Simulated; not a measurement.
# ZnGaAsSe: gaps of superlattices, part 3 of 3

How does the period move the gap in ZnGaAsSe, and do the levels of theory agree on it?

LDA, HSE06 and G0W0, plane waves, PAW. Known limits of the many-body steps: not at the basis limit; mesh may overstate the screening; no spin-orbit coupling; coarse k mesh.

So far. Step 10 (ZnGaAsSe, (ZnSe)3(GaAs)3 along [110]: LDA): The gap is indirect, with the least direct gap 0.001 eV higher. Step 11 (ZnGaAsSe, (ZnSe)3(GaAs)3 along [110]: HSE06): The gap stands +1.17 eV against LDA.

The structure was built from a prototype and need not be the compound's stable phase.

## (12) ZnGaAsSe, (ZnSe)4(GaAs)4 along [110]: LDA

This step: DFT, LDA, plane waves, PAW; PAW set soft_1.

The input, input.yaml:

```yaml
crystal:
  lattice:
    - [3.9509980601, 0.0, 0.0]
    - [0.0, 5.5826230365, -8.2139e-06]
    - [0.0, -2.32325e-05, 15.8109442449]
  atoms:
    - { symbol: Zn, position: [0.0, 0.0011636838, 0.0610257783] }
    - { symbol: Se, position: [0.5, 0.2564463886, 0.0646052754] }
    - { symbol: Zn, position: [0.5, 0.5148280892, 0.1879323856] }
    - { symbol: Se, position: [0.0, 0.7628506595, 0.1891058024] }
    - { symbol: Zn, position: [0.0, 0.0148201061, 0.3129921661] }
    - { symbol: Se, position: [0.5, 0.2628442695, 0.3118144293] }
    - { symbol: Zn, position: [0.5, 0.5011571801, 0.4398924198] }
    - { symbol: Se, position: [0.0, 0.7564349259, 0.4363165704] }
    - { symbol: Ga, position: [0.0, -0.0007714411, 0.5661039969] }
    - { symbol: As, position: [0.5, 0.2452889684, 0.560518881] }
    - { symbol: Ga, position: [0.5, 0.4845392957, 0.6877333031] }
    - { symbol: As, position: [0.0, 0.7356549878, 0.6873586449] }
    - { symbol: Ga, position: [0.0, -0.0154514182, 0.81318575] }
    - { symbol: As, position: [0.5, 0.2356607048, 0.8135626797] }
    - { symbol: Ga, position: [0.5, 0.4992355572, 0.9348197678] }
    - { symbol: As, position: [0.0, 0.7452980428, 0.9403987831] }
kpoints:
  mp_grid: { grid: [6, 4, 2] }
  band_path:
    path:
      - [0.0, 0.0, 0.0]
      - [-0.5, 0.0, 0.0]
      - [-0.5, 0.0, 0.5]
      - [0.0, 0.0, 0.5]
      - [0.0, 0.0, 0.0]
      - [0.0, -0.5, 0.5]
      - [-0.5, -0.5, 0.5]
      - [-0.5, 0.0, 0.0]
      - [-0.5, -0.5, 0.0]
      - [0.0, -0.5, 0.0]
      - [0.0, 0.0, 0.0]
    npoints: 10
hamiltonian:
  xc: lda
  pseudopotentials: { kind: paw, paw: { folder: soft_1 }, xc_functional: pbe }
scf:
  occupations: { method: fermi_dirac, width: 0.02 }
  n_extra_bands: 9
output:
  eigenvalues: true
  write_density: true
  write_potential: true
  elf: true
  volumetric_format: npy
```

Command:

```
$ dft run input.yaml --threads 4 --pin off --max-ram 17510MiB --backend cpu --events-out ev --progress --plain --runs-dir out
```

Numbers of over 12 decimals in the logs are rounded to 6 here.

The program printed:

```text
Warning: the atoms were moved onto the symmetric positions of the space group found under crystal.symmetry.tolerance 1.0e-5 (fractional; no operation is sought that the atoms, as they stand in a round, miss by more than twice it, and no atom is moved by as much as it), and the run uses the moved positions. Before a round's move an operation carried an atom to 7.38e-5 Å from where it should land, the largest such dist [...]
[...]
--- Band table (eV; the first three rows and the last of 24) ---
  k-point 0: bands = [... 108 lower, 7.2875, 7.4646, 7.4982, 7.7167, 8.3368, 9.3342, 9.6513, 9.9186, ... 5 higher]
  k-point 1: bands = [... 108 lower, 6.8972, 7.3019, 7.3378, 7.7180, 9.2278, 9.3909, 9.4785, 9.8191, ... 5 higher]
  k-point 2: bands = [... 108 lower, 6.8885, 6.9776, 7.1295, 7.1489, 9.2953, 9.4315, 9.5397, 9.9080, ... 5 higher]
  k-point 23: bands = [... 108 lower, 6.0356, 6.0356, 6.4162, 6.4162, 9.6385, 9.6385, 10.2262, 10.2262, ... 5 higher]
[key lines of the parts left out:]
SCF converged after 12 iterations
Free energy (F): -68448.459110 eV
Fermi energy:    8.033989 eV
```

The job ended after 2.2 min (4 threads of Arm Neoverse V1, shared host; peak memory 2.9 GiB).

This step gave:

| Item | Value |
| --- | --- |
| gap | 0.6188 eV |
| valence top at | B |
| conduction bottom at | Γ |
| least direct gap | 0.6200 eV |

The gap is indirect, with the least direct gap 0.001 eV higher.

The electronic bands at the labelled points (eV, zero at the top of the highest nominally filled band):

| point | band 109 | band 110 | band 111 | band 112 | band 113 | band 114 | band 115 | band 116 |
| --- | --- | --- | --- | --- | --- | --- | --- | --- |
| Γ | -0.43 | -0.25 | -0.22 | 0.00 | 0.62 | 1.62 | 1.93 | 2.20 |
| halfway | -1.77 | -1.72 | -1.35 | -0.46 | 2.17 | 2.22 | 2.35 | 2.58 |
| Z | -2.44 | -2.44 | -1.29 | -1.29 | 1.66 | 1.66 | 1.97 | 1.97 |
| halfway | -2.27 | -2.27 | -1.42 | -1.42 | 1.73 | 1.73 | 2.01 | 2.01 |
| D | -2.09 | -2.09 | -1.59 | -1.59 | 1.85 | 1.85 | 1.97 | 1.97 |
| halfway | -1.64 | -1.43 | -1.17 | -0.93 | 2.26 | 2.28 | 2.85 | 2.89 |
| B | -0.82 | -0.42 | -0.38 | 0.00 | 1.51 | 1.67 | 1.76 | 2.10 |
| halfway | -0.71 | -0.42 | -0.28 | 0.00 | 1.03 | 1.67 | 2.05 | 2.11 |
| Γ | -0.43 | -0.25 | -0.22 | 0.00 | 0.62 | 1.62 | 1.93 | 2.20 |
| halfway | -0.75 | -0.74 | -0.58 | -0.57 | 1.63 | 1.78 | 1.88 | 2.14 |
| A | -1.27 | -1.27 | -1.17 | -1.17 | 1.51 | 1.51 | 1.95 | 1.95 |
| halfway | -1.37 | -1.37 | -1.06 | -1.06 | 2.65 | 2.65 | 2.93 | 2.93 |
| E | -1.68 | -1.68 | -1.30 | -1.30 | 1.92 | 1.92 | 2.51 | 2.51 |
| halfway | -1.95 | -1.95 | -1.39 | -1.38 | 2.20 | 2.23 | 2.40 | 2.41 |
| Z | -2.44 | -2.44 | -1.29 | -1.29 | 1.66 | 1.66 | 1.97 | 1.97 |
| halfway | -2.06 | -2.06 | -1.26 | -1.26 | 2.16 | 2.16 | 2.43 | 2.43 |
| C2 | -1.29 | -1.29 | -1.23 | -1.23 | 1.35 | 1.35 | 3.36 | 3.36 |
| halfway | -1.33 | -1.33 | -1.15 | -1.15 | 2.39 | 2.39 | 2.99 | 2.99 |
| Y2 | -1.21 | -1.21 | -1.16 | -1.16 | 1.32 | 1.32 | 2.10 | 2.10 |
| halfway | -0.83 | -0.74 | -0.59 | -0.57 | 1.58 | 1.71 | 1.82 | 2.19 |
| Γ | -0.43 | -0.25 | -0.22 | 0.00 | 0.62 | 1.62 | 1.93 | 2.20 |

The cell holds 16 atoms: 4 Zn, 4 Se, 4 Ga and 4 As. Its edges and angles: a = 3.951 Å, b = 5.583 Å, c = 15.811 Å, α = 90.0°, β = 90.0°, γ = 90.0°. It derives from ZnSe. Regions: ZnSe, 8 atoms (4 Zn and 4 Se); GaAs, 8 atoms (4 Ga and 4 As). The structure's axis is c.

The structure was relaxed with LDA.

## (13) The series together

Gaps in eV; G0W0 is the gap on the mesh, lowered by the amount that the mesh misses the start's edges, a rough step that assumes the same correction there; * marks bindings not settled in the k mesh.

```csv
member,atoms,space group,LDA,HSE06,spin-orbit change,G0W0,exciton binding,GW time
"ZnGaAsSe, (ZnSe)1(GaAs)1 along [110]",4,Pmm2,0.28,1.24,−0.04,0.98,-,2.9 min
"ZnGaAsSe, (ZnSe)2(GaAs)2 along [110]",8,Pmn2_1,0.79,2.03,−0.08,1.76,-,8.3 min
"ZnGaAsSe, (ZnSe)3(GaAs)3 along [110]",12,Pm,0.65,1.83,-,-,-,-
"ZnGaAsSe, (ZnSe)4(GaAs)4 along [110]",16,Pmn2_1,0.62,-,-,-,-,-
```

Where the band-edge states of (ZnSe)1(GaAs)1 along [110] lie (the cut between layers is rough, so equal layers can differ by a few per cent):

Share of the window's density in each layer, cut midway between layers. Edge layer shares, by row:

```
         states  window from the valence top (eV)   ZnSe   GaAs
   valence edge                        -0.08 to 0  0.485  0.515
conduction edge                      0.23 to 0.36  0.293  0.707
```

Where the band-edge states of (ZnSe)2(GaAs)2 along [110] lie (the cut between layers is rough, so equal layers can differ by a few per cent):

Share of the window's density in each layer, cut midway between layers. Edge layer shares, by row:

```csv
states,window from the valence top (eV),ZnSe,GaAs
valence edge,-0.08 to 0,0.226,0.774
conduction edge,0.74 to 0.87,0.5,0.5
```

Where the band-edge states of (ZnSe)3(GaAs)3 along [110] lie (the cut between layers is rough, so equal layers can differ by a few per cent):

Share of the window's density in each layer, cut midway between layers. Edge layer shares, by row:

| states | window from the valence top (eV) | ZnSe | GaAs |
| --- | --- | --- | --- |
| valence edge | -0.08 to 0 | 0.122 | 0.878 |
| conduction edge | 0.6 to 0.73 | 0.48 | 0.52 |

Where the band-edge states of (ZnSe)4(GaAs)4 along [110] lie (the cut between layers is rough, so equal layers can differ by a few per cent):

Share of the window's density in each layer, cut midway between layers. Edge layer shares, by row:

| states | window from the valence top (eV) | ZnSe | GaAs |
| --- | --- | --- | --- |
| valence edge | -0.08 to 0 | 0.07 | 0.93 |
| conduction edge | 0.57 to 0.7 | 0.506 | 0.494 |

## (14) Results

| Property | Result |
| --- | --- |
| ZnGaAsSe, (ZnSe)1(GaAs)1 along [110] | LDA 0.28, HSE06 1.24, G0W0 0.98 eV |
| ZnGaAsSe, (ZnSe)2(GaAs)2 along [110] | LDA 0.79, HSE06 2.03, G0W0 1.76 eV |
| ZnGaAsSe, (ZnSe)3(GaAs)3 along [110] | LDA 0.65, HSE06 1.83 eV |
| ZnGaAsSe, (ZnSe)4(GaAs)4 along [110] | LDA 0.62 eV |

What this shows: G0W0 lies −0.26 to −0.25 eV from HSE06 over the members, a nearly fixed distance. The G0W0 correction on the mesh lies between +0.71 and +0.98 eV, so a single rigid shift would not do. No sound G0W0 result stands for (ZnSe)3(GaAs)3 along [110] and (ZnSe)4(GaAs)4 along [110]: the run was not made, did not end or was set aside. The structures are generated and relaxed with symmetry kept; the mixed members are model cells. Bands and cutoff are finite, so the gap is not at the basis limit. The miss can reach some tenths of an eV and take either sign; the mesh is an error of its own. For (ZnSe)1(GaAs)1 along [110]: the 4×4×4 mesh is coarse for this cell (its supercell is 16 Å along the shortest edge). The RPA ε∞ on it, from the LDA start, is 24.83, 32.30 and 92.02; such meshes misread the long-range screening, most where the gap is narrow. For (ZnSe)1(GaAs)1 along [110]: the RPA ε∞ on this mesh reaches over 25; with a narrow direct gap a coarse mesh can overstate it, and the correction is then too small. The many-body steps are scalar-relativistic: spin-orbit coupling is not in them. For (ZnSe)2(GaAs)2 along [110]: the 4×4×2 mesh is coarse for this cell (its supercell is 16 Å along the shortest edge). The RPA ε∞ on it, from the LDA start, is 19.13, 22.09 and 26.94; such meshes misread the long-range screening, most where the gap is narrow. For (ZnSe)2(GaAs)2 along [110]: the program marks a band-edge row as in doubt, so the gap is less sure than its digits.

[Paths, hosts, dates, memory and timing lines, banners, echoed tables and standing remarks are left out of the program output.]

[Logs are printed without paths, hosts, clocks, repeated set-up lines and the standing remarks that a program may print on its own settings, such as how far it seeks lower states.]

[Runs of the session that timed out or met a known fault of the program may be left out.]

[Cells called generated may have been cut or substituted from an entry of the Crystallography Open Database or the Materials Project.]

[Hosts, paths, dates, database ids (printed as entryN), source tags and the programs' standing remarks are cut or masked in the printed files.]
